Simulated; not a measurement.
# GaN/AlN: band offsets and transmission through a thin layer

Wanted: offsets, T(E) and decay with thickness for GaN/AlN. The lead is GaN wurtzite(0001) and the layer set into it AlN wurtzite(0001), on a common net of side 3.22 Å (+0.0 % and +2.9 % against typed lattice constants near PBE's). Layer spacings come from each crystal relaxed along the normal on that net, and the joins take the mean spacing. The first steps treat the bulk crystals alone.

Calculated with an electronic-structure code; PBE DFT, plane waves, PAW files, in the first sound run; inputs show where later runs differ.

Report form: the programs' logs are mostly left out.

**1. Starting point**

Symmetry: P6_3mc, No. 186, hexagonal system. Conventional cell: a = 3.220 Å, b = 3.220 Å, c = 5.240 Å, α = 90.00°, β = 90.00°, γ = 120.00°. Ga has 4 N at 1.97 to 1.98 Å nearest. Nearest to N lie 4 Ga at 1.97 to 1.98 Å. Farther neighbours and most contacts between anions are not listed.

As a file:

```cif
data_structure
_symmetry_space_group_name_H-M 'P 1'
_symmetry_Int_Tables_number 1
_cell_length_a 3.2200
_cell_length_b 3.2200
_cell_length_c 5.2400
_cell_angle_alpha 90.000
_cell_angle_beta 90.000
_cell_angle_gamma 120.000
_cell_volume 47.05
loop_
_atom_site_label
_atom_site_type_symbol
_atom_site_fract_x
_atom_site_fract_y
_atom_site_fract_z
_atom_site_occupancy
Ga1 Ga 0.33333 0.66667 0.00000 1
N2 N 0.33333 0.66667 0.37700 1
Ga3 Ga 0.66667 0.33333 0.50000 1
N4 N 0.66667 0.33333 0.87700 1
```

**2. Relaxing along the normal, strain 0, crystal GaN wurtzite(0001)**

The crystal is held to the common net and relaxed along the normal.

Input file input.yaml:

```yaml
crystal:
  lattice:
    - [3.22, 0.0, 0.0]
    - [-1.61, 2.7886018002, 0.0]
    - [0.0, 0.0, 5.24]
  atoms:
    - { symbol: Ga, position: [0.3333333333, 0.6666666667, 0.0] }
    - { symbol: "N", position: [0.3333333333, 0.6666666667, 0.377] }
    - { symbol: Ga, position: [0.6666666667, 0.3333333333, 0.5] }
    - { symbol: "N", position: [0.6666666667, 0.3333333333, 0.877] }
kpoints:
  mp_grid: { grid: [8, 8, 4] }
scf:
  occupations: { method: fixed }
  max_iter: 120
hamiltonian:
  xc: pbe
output: {}
relax:
  f_tol: 0.01
  max_steps: 40
  cell: { fix: [a, b, angles] }
```

On the command line:

```sh
$ dft run input.yaml --threads 4 --pin off --max-ram 8192MiB --backend cpu --events-out ev --progress --plain --runs-dir out
```

Wall time 1.6 s (4 threads of Arm Neoverse V2, shared host); peak memory 0.35 GiB; 5.7 s of CPU time.

Little changed from the start: no atom moved by 0.005 Å and no cell edge by 0.1 %.

This step gave:

```
free energy  : -8335.8368 eV
Fermi energy : 9.250 eV
pressure     : -0.1228 GPa
```

**3. The bulk crystal and its band edges, strain 0, crystal GaN wurtzite(0001)**

The band edges of this cell are searched, off the mesh as well.

Input file input.yaml:

```yaml
crystal:
  lattice:
    - [3.22, 0.0, 0.0]
    - [-1.61, 2.7886018002, 0.0]
    - [0.0, 0.0, 5.2413860988]
  atoms:
    - { symbol: Ga, position: [0.3333333333, 0.6666666667, 3.99731e-05] }
    - { symbol: "N", position: [0.3333333333, 0.6666666667, 0.3769600269] }
    - { symbol: Ga, position: [0.6666666667, 0.3333333333, 0.5000399731] }
    - { symbol: "N", position: [0.6666666667, 0.3333333333, 0.8769600269] }
kpoints:
  mp_grid: { grid: [12, 12, 6] }
  band_path: { path: [VBM, CBM], npoints: 24 }
scf:
  occupations: { method: fixed }
  max_iter: 120
hamiltonian:
  xc: pbe
output:
  eigenvalues: true
checkpoint:
  write: GaN.run
  compress: false
  write_wavefunctions: false
```

Wall time 2.7 s (4 threads); peak memory 0.38 GiB; 9.8 s of CPU time.

Numbers from this step:

```yaml
free_energy: -8335.8375 eV
fermi_energy: 9.249 eV
gap_on_the_k_mesh: 1.709 eV
gap_on_path: 1.709 eV, by band count; negative where bands overlap
edge_places_on_path: 0, 0 1/A along the path
```

Levels at VBM (eV): -6.85, -1.00, -1.00, -0.03, 0.00, 0.00, 1.71, 4.06.

The searched edges give 1.71 eV, as on the mesh.

**4. Relaxing along the normal, strain 0.0288, crystal AlN wurtzite(0001)**

System of this step: AlN. Symmetry: P6_3mc, No. 186, hexagonal system. The conventional cell has a = 3.220 Å, b = 3.220 Å, c = 4.919 Å, α = 90.00°, β = 90.00°, γ = 120.00°. Al has 4 N at 1.88 to 1.95 Å nearest. N has 4 Al at 1.88 to 1.95 Å nearest. Farther neighbours and most contacts between anions are not listed.

Input file input.yaml:

```yaml
crystal:
  lattice:
    - [3.22, 0.0, 0.0]
    - [-1.61, 2.7886018002, 0.0]
    - [0.0, 0.0, 4.9189584665]
  atoms:
    - { symbol: Al, position: [0.3333333333, 0.6666666667, 0.0] }
    - { symbol: "N", position: [0.3333333333, 0.6666666667, 0.382] }
    - { symbol: Al, position: [0.6666666667, 0.3333333333, 0.5] }
    - { symbol: "N", position: [0.6666666667, 0.3333333333, 0.882] }
kpoints:
  mp_grid: { grid: [8, 8, 6] }
scf:
  occupations: { method: fixed }
  max_iter: 120
hamiltonian:
  xc: pbe
output: {}
relax:
  f_tol: 0.01
  max_steps: 40
  cell: { fix: [a, b, angles] }
```

The job ended after 2.8 s (4 threads; peak memory 0.32 GiB).

The steps of the relaxation:

| step | energy less that of the first step (eV) | largest force component (eV/Å) | pressure (GPa) | volume (Å³) |
| --- | --- | --- | --- | --- |
| 1 | 0.0000 | 0.4831 | -6.47 | 44.17 |
| 2 | -0.0086 | 0.3456 | -6.96 | 44.25 |
| 3 | -0.0183 | 0.0347 | -7.48 | 44.27 |
| 4 | -0.0184 | 0.0030 | -7.53 | 44.28 |
| 5* | -0.0187 | 0.0029 | -7.52 | 44.28 |
| 6 | -0.0187 | 0.0001 | -7.54 | 44.29 |
| 7* | -0.0187 | 0.0001 | -7.54 | 44.29 |

Relaxation steps marked * repeat the geometry before them on a plane-wave basis chosen anew for their cell, so energy and pressure can jump there.

The run keeps the 12 symmetry operations that it works with, so distortions that break them were not tested.

| conventional cell, symmetrised | before | after | change |
| --- | --- | --- | --- |
| a (Å) | 3.220 | 3.220 | +0.0 % |
| b (Å) | 3.220 | 3.220 | +0.0 % |
| c (Å) | 4.919 | 4.932 | +0.3 % |
| volume (Å³/atom) | 11.04 | 11.07 | +0.3 % |

The atoms that moved most (Å, as changes of fractional coordinates times the final cell):

| atom | dx | dy | dz | length |
| --- | --- | --- | --- | --- |
| N2 | 0.000 | 0.000 | 0.018 | 0.018 |
| Al1 | 0.000 | 0.000 | -0.018 | 0.018 |
| Al3 | 0.000 | 0.000 | -0.018 | 0.018 |
| N4 | 0.000 | 0.000 | 0.018 | 0.018 |

Final coordinates:

```xyz
4
Lattice="3.2200 0.0000 0.0000 -1.6100 2.7886 0.0000 0.0000 0.0000 4.9320" Properties=species:S:1:pos:R:3 pbc="T T T"
Al    0.0000    1.8591   -0.0184
N     0.0000    1.8591    1.9024
Al    1.6100    0.9295    2.4476
N     1.6100    0.9295    4.3685
```

This step gave:

| Item | Value |
| --- | --- |
| free energy | -1848.4173 eV |
| Fermi energy | 6.784 eV |
| pressure | -7.543 GPa |

The relaxation ends with a largest force component of 5.6e-5 eV/Å.

**5. Band edges, strain 0.0288, crystal AlN wurtzite(0001)**

The band edges of the next crystal.

Input file input.yaml:

```yaml
crystal:
  lattice:
    - [3.22, 0.0, 0.0]
    - [-1.61, 2.7886018002, 0.0]
    - [0.0, 0.0, 4.9320034759]
  atoms:
    - { symbol: Al, position: [0.3333333333, 0.6666666667, -0.0037353949] }
    - { symbol: "N", position: [0.3333333333, 0.6666666667, 0.3857353949] }
    - { symbol: Al, position: [0.6666666667, 0.3333333333, 0.4962646051] }
    - { symbol: "N", position: [0.6666666667, 0.3333333333, 0.8857353949] }
kpoints:
  mp_grid: { grid: [12, 12, 6] }
  band_path: { path: [VBM, CBM], npoints: 24 }
scf:
  occupations: { method: fixed }
  max_iter: 120
hamiltonian:
  xc: pbe
output:
  eigenvalues: true
checkpoint:
  write: AlN.run
  compress: false
  write_wavefunctions: false
```

It took 1.6 s on 4 threads; peak memory 0.33 GiB.

This step gave:

```yaml
free_energy: -1848.4176 eV
gap_on_the_k_mesh: 3.470 eV
gap_on_path: 3.470 eV, by band count; negative where bands overlap
```

Levels at VBM (eV): -5.81, -1.28, -1.28, -0.51, -0.51, 0.00, 3.47, 5.55.

The searched edges give 3.47 eV, as on the mesh.

**6. Transmission through the layer, stack GaN 16 / AlN 4, barrier thickness 4.96 Å**

This step: PBE DFT, plane waves, PAW files; ballistic transmission by layer matching, the first crystal as both leads.

System of this step: GaN (16) / AlN (4). The cell holds 20 atoms: 10 N, 8 Ga and 2 Al. Cell: a = 3.220 Å, b = 3.220 Å, c = 25.898 Å, α = 90.0°, β = 90.0°, γ = 120.0°. Regions: 0: GaN, 16 atoms (8 N and 8 Ga); 1: AlN, 4 atoms (2 N and 2 Al). The structure's axis is c.

The layer is set into the first crystal, whose middle serves as both leads. T(E) is solved over a window about the lead's gap, at the wavevectors (0, 0).

Input file input.yaml:

```yaml
crystal:
  lattice:
    - [3.22, 0.0, 0.0]
    - [-1.61, 2.7886018002, 0.0]
    - [0.0, 0.0, 25.8975478711]
  atoms:
    - { symbol: "N", position: [0.3333333333, 0.6666666667, 0.0] }
    - { symbol: Ga, position: [0.6666666667, 0.3333333333, 0.0249100618] }
    - { symbol: "N", position: [0.6666666667, 0.3333333333, 0.1011946406] }
    - { symbol: Ga, position: [0.3333333333, 0.6666666667, 0.1261047024] }
    - { symbol: "N", position: [0.3333333333, 0.6666666667, 0.2023892812] }
    - { symbol: Ga, position: [0.6666666667, 0.3333333333, 0.2272993431] }
    - { symbol: "N", position: [0.6666666667, 0.3333333333, 0.3035839218] }
    - { symbol: Ga, position: [0.3333333333, 0.6666666667, 0.3284939837] }
    - { symbol: "N", position: [0.3333333333, 0.6666666667, 0.4047785624] }
    - { symbol: Ga, position: [0.6666666667, 0.3333333333, 0.4296886243] }
    - { symbol: "N", position: [0.6666666667, 0.3333333333, 0.505973203] }
    - { symbol: Ga, position: [0.3333333333, 0.6666666667, 0.5308832649] }
    - { symbol: "N", position: [0.3333333333, 0.6666666667, 0.6071678436] }
    - { symbol: Ga, position: [0.6666666667, 0.3333333333, 0.6320779055] }
    - { symbol: "N", position: [0.6666666667, 0.3333333333, 0.7083624842] }
    - { symbol: Ga, position: [0.3333333333, 0.6666666667, 0.7332725461] }
    - { symbol: "N", position: [0.3333333333, 0.6666666667, 0.808500804] }
    - { symbol: Al, position: [0.6666666667, 0.3333333333, 0.8295503045] }
    - { symbol: "N", position: [0.6666666667, 0.3333333333, 0.9037222415] }
    - { symbol: Al, position: [0.3333333333, 0.6666666667, 0.9247717421] }
kpoints:
  mp_grid: { grid: [12, 12, 1] }
scf:
  occupations: { method: fixed }
  max_iter: 120
hamiltonian:
  xc: pbe
output:
  eigenvalues: true
  transmission:
    leads: [[6, 10]]
    kpoints: [[0.0, 0.0]]
    e_range: [-1.5, 3.7]
    de: 0.07
  write_potential: true
  write_density: true
  volumetric_format: npy
```

The job ended after 14 s (4 threads; peak memory 0.92 GiB).

The run converged, but its result is set aside: the leads' potential steps by 219 meV from one period to the next, far too much for a lead.

**7. Transmission through the layer, 24 atoms**

System of this step: GaN (16) / AlN (8). The cell holds 24 atoms: 12 N, 8 Ga and 4 Al. Its edges and angles: a = 3.220 Å, b = 3.220 Å, c = 30.830 Å, α = 90.0°, β = 90.0°, γ = 120.0°. Regions: 0: GaN, 16 atoms (8 N and 8 Ga); 1: AlN, 8 atoms (4 N and 4 Al). The structure's axis is c.

A thicker layer on the same net, with the same lead.

Input file input.yaml:

```yaml
crystal:
  lattice:
    - [3.22, 0.0, 0.0]
    - [-1.61, 2.7886018002, 0.0]
    - [0.0, 0.0, 30.829551347]
  atoms:
    - { symbol: "N", position: [0.3333333333, 0.6666666667, 0.0] }
    - { symbol: Ga, position: [0.6666666667, 0.3333333333, 0.0209250375] }
    - { symbol: "N", position: [0.6666666667, 0.3333333333, 0.085005877] }
    - { symbol: Ga, position: [0.3333333333, 0.6666666667, 0.1059309145] }
    - { symbol: "N", position: [0.3333333333, 0.6666666667, 0.170011754] }
    - { symbol: Ga, position: [0.6666666667, 0.3333333333, 0.1909367915] }
    - { symbol: "N", position: [0.6666666667, 0.3333333333, 0.255017631] }
    - { symbol: Ga, position: [0.3333333333, 0.6666666667, 0.2759426685] }
    - { symbol: "N", position: [0.3333333333, 0.6666666667, 0.340023508] }
    - { symbol: Ga, position: [0.6666666667, 0.3333333333, 0.3609485455] }
    - { symbol: "N", position: [0.6666666667, 0.3333333333, 0.4250293849] }
    - { symbol: Ga, position: [0.3333333333, 0.6666666667, 0.4459544225] }
    - { symbol: "N", position: [0.3333333333, 0.6666666667, 0.5100352619] }
    - { symbol: Ga, position: [0.6666666667, 0.3333333333, 0.5309602995] }
    - { symbol: "N", position: [0.6666666667, 0.3333333333, 0.5950411389] }
    - { symbol: Ga, position: [0.3333333333, 0.6666666667, 0.6159661764] }
    - { symbol: "N", position: [0.3333333333, 0.6666666667, 0.6791596815] }
    - { symbol: Al, position: [0.6666666667, 0.3333333333, 0.6968417568] }
    - { symbol: "N", position: [0.6666666667, 0.3333333333, 0.7591479276] }
    - { symbol: Al, position: [0.3333333333, 0.6666666667, 0.7768300029] }
    - { symbol: "N", position: [0.3333333333, 0.6666666667, 0.8391361736] }
    - { symbol: Al, position: [0.6666666667, 0.3333333333, 0.8568182489] }
    - { symbol: "N", position: [0.6666666667, 0.3333333333, 0.9191244196] }
    - { symbol: Al, position: [0.3333333333, 0.6666666667, 0.9368064949] }
kpoints:
  mp_grid: { grid: [12, 12, 1] }
scf:
  occupations: { method: fixed }
  max_iter: 120
hamiltonian:
  xc: pbe
output:
  eigenvalues: true
  dos: { projected: true, e_range: [-5, 7], de: 0.05 }
  transmission:
    leads: [[6, 10]]
    kpoints: [[0.0, 0.0]]
    e_range: [-1.5, 3.7]
    de: 0.07
  write_potential: true
  write_density: true
  volumetric_format: npy
  elf: true
checkpoint:
  write: b8.run
  compress: false
  write_wavefunctions: false
```

The job ended after 21 s (4 threads; peak memory 1.1 GiB).

The run converged, but its result is set aside: the leads' potential steps by 373 meV from one period to the next, far too much for a lead.

**8. Band offsets**

This step: Band offsets by the line-up of averaged potentials, PBE DFT, plane waves, PAW files.

The middles of both crystals in the thickest stack are taken as bulk-like. The averaged potential there ties each bulk run's band edges to one scale.

Input file align.yaml:

```yaml
offset:
  left: { bulk: { run: GaN.run }, window: [5.669, 12.648], period: 5.2414 }
  right: { bulk: { run: AlN.run }, window: [22.185, 27.117], period: 4.932 }
  interface: { run: b8.run, axis: 3 }
```

On the command line:

```sh
$ dft align-bands align.yaml -- --threads 4 --pin off
```

The job ended after 0.08 s (4 threads).

Numbers from this step:

```
valence-band offset                            : -0.6589 eV
conduction-band offset                         : 1.102 eV
line-up of the mean potentials                 : -0.1574 eV
climb of the potential across the left window  : -0.4924 eV
climb of the potential across the right window : 0.7371 eV
```

The valence offset is -0.66 eV. The program warns that the averaged potential varies by up to 0.74 eV inside a window, over its limit of 0.03 eV, so these middles are not quite bulk-like. The climbs have opposite signs, a built-in field, so the offset depends on where the windows lie. By hand: the valence edge lies +4.116 eV from the mean potential in the first crystal and +3.615 eV in the second, and the means differ by -0.157 eV across the join, so the offset is (+3.615) − (+4.116) + (-0.157) = -0.659 eV.

**9. The alignment as a diagram**

This step: Band alignment, PBE DFT, plane waves, PAW files.

No new run: the edges on one scale.

The band alignment (eV, zero at the valence edge of the left side):

|  | conduction bottom | valence top |
| --- | --- | --- |
| GaN (PBE) | 1.71 | 0.00 |
| AlN (PBE) | 2.81 | -0.66 |

**10. Relaxation**

This step: PBE DFT, plane waves, PAW files.

The stack is relaxed at a fixed cell, since the spacings at the joins were only estimated. The total length stays as laid. The atoms in the middle of the lead are held.

Changes to input.yaml since step 7:

```diff
@@ -38,16 +38,7 @@
 output:
-  eigenvalues: true
-  dos: { projected: true, e_range: [-5, 7], de: 0.05 }
-  transmission:
-    leads: [[6, 10]]
-    kpoints: [[0.0, 0.0]]
-    e_range: [-1.5, 3.7]
-    de: 0.07
-  write_potential: true
-  write_density: true
-  volumetric_format: npy
-  elf: true
-checkpoint:
-  write: b8.run
-  compress: false
-  write_wavefunctions: false
+  eigenvalues: false
+  forces: true
+relax:
+  f_tol: 0.03
+  max_steps: 40
+  constraints: [{ sites: [4, 5, 6, 7, 8, 9, 10, 11] }]
```

On the command line:

```sh
$ dft run input.yaml --threads 4 --pin off --max-ram 8192MiB --backend cpu --events-out ev --progress --plain --runs-dir out
```

Wall time 38 s (4 threads); peak memory 1.1 GiB.

Step by step:

| step | energy less that of the first step (eV) | largest force component (eV/Å) |
| --- | --- | --- |
| 1 | 0.0000 | 0.7192 |
| 2 | -0.0292 | 0.3307 |
| 3 | -0.0367 | 0.0345 |
| 4 | -0.0368 | 0.0103 |

Forces are held to the 6 operations that the run works with; a distortion that breaks them can't arise in this run.

The atoms that moved most (Å):

| atom | dx | dy | dz | length |
| --- | --- | --- | --- | --- |
| Al24 | 0.000 | 0.000 | 0.051 | 0.051 |
| Al22 | 0.000 | 0.000 | 0.047 | 0.047 |
| Al20 | 0.000 | 0.000 | 0.041 | 0.041 |
| Al18 | 0.000 | 0.000 | 0.034 | 0.034 |
| N23 | 0.000 | 0.000 | 0.029 | 0.029 |
| N21 | 0.000 | 0.000 | 0.023 | 0.023 |
| N17 | 0.000 | 0.000 | 0.020 | 0.020 |
| N19 | 0.000 | 0.000 | 0.017 | 0.017 |

The relaxed structure:

```cif
data_structure
_symmetry_space_group_name_H-M 'P 1'
_symmetry_Int_Tables_number 1
_cell_length_a 3.2200
_cell_length_b 3.2200
_cell_length_c 30.8296
_cell_angle_alpha 90.000
_cell_angle_beta 90.000
_cell_angle_gamma 120.000
_cell_volume 276.83
loop_
_atom_site_label
_atom_site_type_symbol
_atom_site_fract_x
_atom_site_fract_y
_atom_site_fract_z
_atom_site_occupancy
N1 N 0.33333 0.66667 0.00028 1
Ga2 Ga 0.66667 0.33333 0.02120 1
N3 N 0.66667 0.33333 0.08534 1
Ga4 Ga 0.33333 0.66667 0.10589 1
N5 N 0.33333 0.66667 0.17001 1
Ga6 Ga 0.66667 0.33333 0.19094 1
N7 N 0.66667 0.33333 0.25502 1
Ga8 Ga 0.33333 0.66667 0.27594 1
N9 N 0.33333 0.66667 0.34002 1
Ga10 Ga 0.66667 0.33333 0.36095 1
N11 N 0.66667 0.33333 0.42503 1
Ga12 Ga 0.33333 0.66667 0.44595 1
N13 N 0.33333 0.66667 0.51011 1
Ga14 Ga 0.66667 0.33333 0.53066 1
N15 N 0.66667 0.33333 0.59483 1
Ga16 Ga 0.33333 0.66667 0.61549 1
N17 N 0.33333 0.66667 0.67980 1
Al18 Al 0.66667 0.33333 0.69795 1
N19 N 0.66667 0.33333 0.75971 1
Al20 Al 0.33333 0.66667 0.77817 1
N21 N 0.33333 0.66667 0.83988 1
Al22 Al 0.66667 0.33333 0.85834 1
N23 N 0.66667 0.33333 0.92005 1
Al24 Al 0.33333 0.66667 0.93846 1
```

This step gave:

```
free energy  : -37040.1445 eV
Fermi energy : 8.738 eV
```

The largest force component on a free atom ends at 0.010 eV/Å.

(Continued in part 2 of 2.)

[Logs are printed without paths, hosts, clocks, repeated set-up lines and the standing remarks that a program may print on its own settings, such as how far it seeks lower states.]

[Hosts, paths, dates, database ids (printed as entryN), source tags and the programs' standing remarks are cut or masked in the printed files.]
